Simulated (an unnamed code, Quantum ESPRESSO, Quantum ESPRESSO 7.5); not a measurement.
# Band edges of 1T-TiSe2, 1 layer under strain

How do the band edges of 1T-TiSe2, 1 layer move against the vacuum when the sheet is stretched?

Main program and level: Quantum ESPRESSO 7.5; plane-wave DFT, PBE, GBRV ultrasoft pseudopotentials (geometry by the unnamed code with PAW datasets; geometry under PBE).

Most raw output is cut from this account.

**1. Starting point**

The cell holds 3 atoms: 2 Se and 1 Ti. Cell: a = 3.540 Å, b = 3.540 Å, c = 18.405 Å, α = 90.0°, β = 90.0°, γ = 120.0°. It derives from TiSe2. Vacuum lies along c.

**2. Relaxation with the unnamed code**

A relaxation in the unnamed code fixes the structure of this slab for the runs on it.

Contents of input.yaml:

```yaml
crystal:
  lattice:
    - [3.54, 0.0, 0.0]
    - [-1.77, 3.0657299294, 0.0]
    - [0.0, 0.0, 18.4049375912]
  atoms:
    - { symbol: Se, position: [0.6666666667, 0.3333333333, 0.4074993443] }
    - { symbol: Ti, position: [0.0, 0.0, 0.5] }
    - { symbol: Se, position: [0.3333333333, 0.6666666667, 0.5925006557] }
kpoints:
  mp_grid: { grid: [12, 12, 1] }
hamiltonian:
  xc: pbe
scf:
  occupations: { method: fermi_dirac, width: 0.05 }
  convergence: { dr2_threshold: 1.0e-08 }
efield:
  axis: 3
  dipole_correction: true
  ramp_position: 0.97
  ramp_width: 0.04
relax:
  f_tol: 0.01
  cell: { fix: [c, alpha, beta] }
output:
  write_potential: true
  write_density: true
  volumetric_format: npy
```

Command:

```sh
dft run input.yaml --threads 2 --pin off --max-ram 4096MiB --backend cpu --events-out ev --progress --plain --runs-dir out
```

The job ended after 18 s (2 threads of Arm Neoverse V2, shared host; peak memory 0.45 GiB; 34 s of CPU time).

Step by step:

```tsv
step	energy less that of the first step (eV)	largest force component (eV/Å)	pressure (GPa)	volume (Å³)
1	0.0000	1.3926	-2.30	199.74
2	-0.1992	0.4847	0.89	198.50
3	-0.2211	0.0621	0.15	198.92
4	-0.2216	0.0024	0.02	199.44
5*	-0.2216	0.0024	0.02	199.44
```

Relaxation steps marked * repeat the geometry before them on a plane-wave basis chosen anew for their cell, so energy and pressure can jump there.

Forces are held to the 6 operations that the run works with; a distortion that breaks them can't arise in this run.

```tsv
cell as run	before	after	change
a (Å)	3.540	3.537	-0.1 %
b (Å)	3.540	3.537	-0.1 %
```

The atoms that moved most (Å, along periodic axes as changes of fractional coordinates times the final cell, across vacuum about the mean position):

```tsv
atom	dx	dy	dz	length
Se3	0.000	0.000	-0.153	0.153
Se1	0.000	0.000	0.153	0.153
```

The relaxed structure:

```cif
data_structure
_symmetry_space_group_name_H-M 'P 1'
_symmetry_Int_Tables_number 1
_cell_length_a 3.5374
_cell_length_b 3.5374
_cell_length_c 18.4049
_cell_angle_alpha 90.000
_cell_angle_beta 90.000
_cell_angle_gamma 120.000
_cell_volume 199.44
loop_
_atom_site_label
_atom_site_type_symbol
_atom_site_fract_x
_atom_site_fract_y
_atom_site_fract_z
_atom_site_occupancy
Se1 Se 0.66667 0.33333 0.41581 1
Ti2 Ti 0.00000 0.00000 0.50000 1
Se3 Se 0.33333 0.66667 0.58419 1
```

Numbers from this step:

* free energy: -13441.1921 eV
* energy at zero smearing: -13441.1882 eV
* smearing term TS: 0.007811 eV
* Fermi energy: -0.4807 eV
* symmetry operations: 6
* work function of the upper face: 5.353 eV
* work function of the lower face: 5.353 eV
* dipole along the normal: 1.11e-5 e·Å

**3. The script**

Under ESM bc1 levels count from the vacuum, or from the mean of the two vacuum levels where the sheet has a dipole, so band edges at unlike strains can be compared.

Level of this step: plane-wave DFT, PBE, GBRV ultrasoft pseudopotentials (Quantum ESPRESSO 7.5).

Contents of run.py:

```python
import json
import numpy as np
from ase import Atoms
from ase.calculators.espresso import Espresso, EspressoProfile

profile = EspressoProfile(command='mpirun -n 2 pw.x -nk 2', pseudo_dir='../pseudo')
pseudopotentials = {'Se': 'se_pbe_v1.uspp.F.UPF', 'Ti': 'ti_pbe_v1.4.uspp.F.UPF'}
system = {'ecutwfc': 40, 'ecutrho': 200, 'occupations': 'smearing', 'smearing': 'fd', 'degauss': 0.002}


def calculator(name, kpts, **extra):
    data = dict(control=dict(tprnfor=True, verbosity='high', disk_io='none'),
                system=system | extra,
                electrons=dict(conv_thr=1e-09, mixing_beta=0.4, mixing_mode='plain',
                               electron_maxstep=100))
    return Espresso(profile=profile, directory=name, pseudopotentials=pseudopotentials, kpts=kpts, input_data=data)


def centre(atoms):
    z = atoms.positions[:, 2]
    atoms.positions[:, 2] -= (z.max() + z.min()) / 2  # ESM wants the slab about z = 0
    return atoms

sheet = Atoms(
    ['Se', 'Ti', 'Se'],
    scaled_positions=[
        [0.6666666667, 0.3333333333, 0.4158074711],
        [0.0000000000, 0.0000000000, 0.5000000067],
        [0.3333333333, 0.6666666667, 0.5841925222]],
    cell=[
        [3.537356944162, 0.000000000000, 0.000000000000],
        [-1.768678472081, 3.063440975898, 0.000000000000],
        [0.000000000000, 0.000000000000, 18.404937591200]],
    pbc=True)

rows = []
for strain in [-0.03, -0.015, 0.0, 0.015, 0.03]:
    atoms = sheet.copy()
    atoms.set_cell(sheet.cell.array * [[1 + strain], [1 + strain], [1]], scale_atoms=True)
    atoms = centre(atoms)
    atoms.calc = calculator(f's{strain:+.3f}', (12, 12, 1), assume_isolated='esm', esm_bc='bc1', nbnd=16)
    energy = atoms.get_potential_energy()
    levels = np.array([atoms.calc.get_eigenvalues(kpt=i) for i in range(len(atoms.calc.get_ibz_k_points()))])
    top, bottom = levels[:, 11].max(), levels[:, 12].min()
    direct = (levels[:, 12] - levels[:, 11]).min()
    rows.append([strain, energy, top, bottom, direct])
    print(f'strain {strain:+.3f}: E = {energy:.5f} eV, valence top {top:.3f}, conduction bottom {bottom:.3f}, '
          f'gap {bottom - top:.3f}, least direct gap {direct:.3f} eV')

x, energy, top, bottom, direct = np.array(rows).T
area = np.linalg.norm(np.cross(*sheet.cell[:2]))
stiffness = np.polyfit(x, energy, 2)[0] / area * 16.0218  # C11 + C12, heights clamped
print(f'valence and conduction edges move by {np.polyfit(x, top, 1)[0]:.2f} and {np.polyfit(x, bottom, 1)[0]:.2f} eV per unit biaxial strain')
print(f'C11 + C12 with clamped heights: {stiffness:.1f} N/m')
json.dump(dict(rows=rows, stiffness=stiffness), open('result.json', 'w'))
```

Command:

```sh
OMP_NUM_THREADS=1 python run.py
```

This step gave:

| Item | Value |
| --- | --- |
| biaxial stiffness | 107.7 N/m |

Band edge from the vacuum level against biaxial strain:

```tsv
biaxial strain (%)	valence top (eV)	conduction bottom (eV)
-3.00	-4.66	-5.32
-1.50	-4.77	-5.34
0.00	-4.88	-5.36
1.50	-5.01	-5.39
3.00	-5.16	-5.41
```

The gap by biaxial strain:

```tsv
biaxial strain (%)	on the mesh (eV)	least direct (eV)
-3.00	-0.659	0.155
-1.50	-0.568	0.0828
0.00	-0.485	0.0234
1.50	-0.378	0.0349
3.00	-0.257	0.0912
```

Energy over the lowest against biaxial strain:

```tsv
biaxial strain (%)	energy over the lowest (meV)
-3.00	71.2
-1.50	18.1
0.00	0
1.50	14.4
3.00	59.8
```

**4. The script: PBEsol, GBRV ultrasoft**

Level of this step: plane-wave DFT, PBEsol, GBRV ultrasoft pseudopotentials (Quantum ESPRESSO 7.5).

run.py, as its differences from the input of step 3:

```diff
@@ -6,3 +6,3 @@
 profile = EspressoProfile(command='mpirun -n 2 pw.x -nk 2', pseudo_dir='../pseudo')
-pseudopotentials = {'Se': 'se_pbe_v1.uspp.F.UPF', 'Ti': 'ti_pbe_v1.4.uspp.F.UPF'}
+pseudopotentials = {'Se': 'se_pbesol_v1.uspp.F.UPF', 'Ti': 'ti_pbesol_v1.4.uspp.F.UPF'}
 system = {'ecutwfc': 40, 'ecutrho': 200, 'occupations': 'smearing', 'smearing': 'fd', 'degauss': 0.002}
```

Command:

```sh
OMP_NUM_THREADS=1 python run.py
```

Read from the output:

* biaxial stiffness: 100.9 N/m

Table of band edge from the vacuum level by biaxial strain:

```tsv
biaxial strain (%)	valence top (eV)	conduction bottom (eV)
-3.00	-4.73	-5.40
-1.50	-4.84	-5.42
0.00	-4.94	-5.44
1.50	-5.04	-5.46
3.00	-5.19	-5.49
```

Gap against biaxial strain:

```tsv
biaxial strain (%)	on the mesh (eV)	least direct (eV)
-3.00	-0.673	0.181
-1.50	-0.582	0.105
0.00	-0.500	0.0459
1.50	-0.416	0.0105
3.00	-0.296	0.0658
```

The energy over the lowest by biaxial strain:

```tsv
biaxial strain (%)	energy over the lowest (meV)
-3.00	5.28
-1.50	0
0.00	28.1
1.50	86.3
3.00	173
```

**5. Worked from the printed numbers**

Under equal strain ε in the plane, E = A (C11 + C12) ε². From the points at ±1.5 %: d²E/dε² = (18.14 + 14.44 − 2 × 0.00) meV / 0.015² = 145 eV, and 145/(2 × 10.836 Å²) × 16.02 = 107 N/m.

**6. Results**

```
C11 + C12, heights clamped, PBE, GBRV ultrasoft    : 108 N/m
C11 + C12, heights clamped, PBEsol, GBRV ultrasoft : 101 N/m
```

**Reading.** The sheet's biaxial stiffness comes to 108 N/m (PBE, GBRV ultrasoft). The bands overlap at every strain: the sheet is a metal, and edges by band count are no gaps. Heights are clamped under strain, which makes a sheet with several atomic planes too stiff. Zero strain is the PBE cell; under PBEsol the energy is lowest near -2.1 %, so its stiffness is taken away from its own minimum. Semilocal gaps are too small. Spin-orbit coupling is left out; depending on the atoms that carry the levels of interest, it can split and shift them by tens to hundreds of meV.

[Logs are printed without paths, hosts, clocks, repeated set-up lines and the standing remarks that a program may print on its own settings, such as how far it seeks lower states.]

[Hosts, paths, dates, database ids (printed as entryN), source tags and the programs' standing remarks are cut or masked in the printed files.]

[Maps of the electrostatic potential energy from the unnamed code leave out the sawtooth potential of an applied field or a dipole correction, so their vacuum need not be flat; planar profiles and work functions include it.]
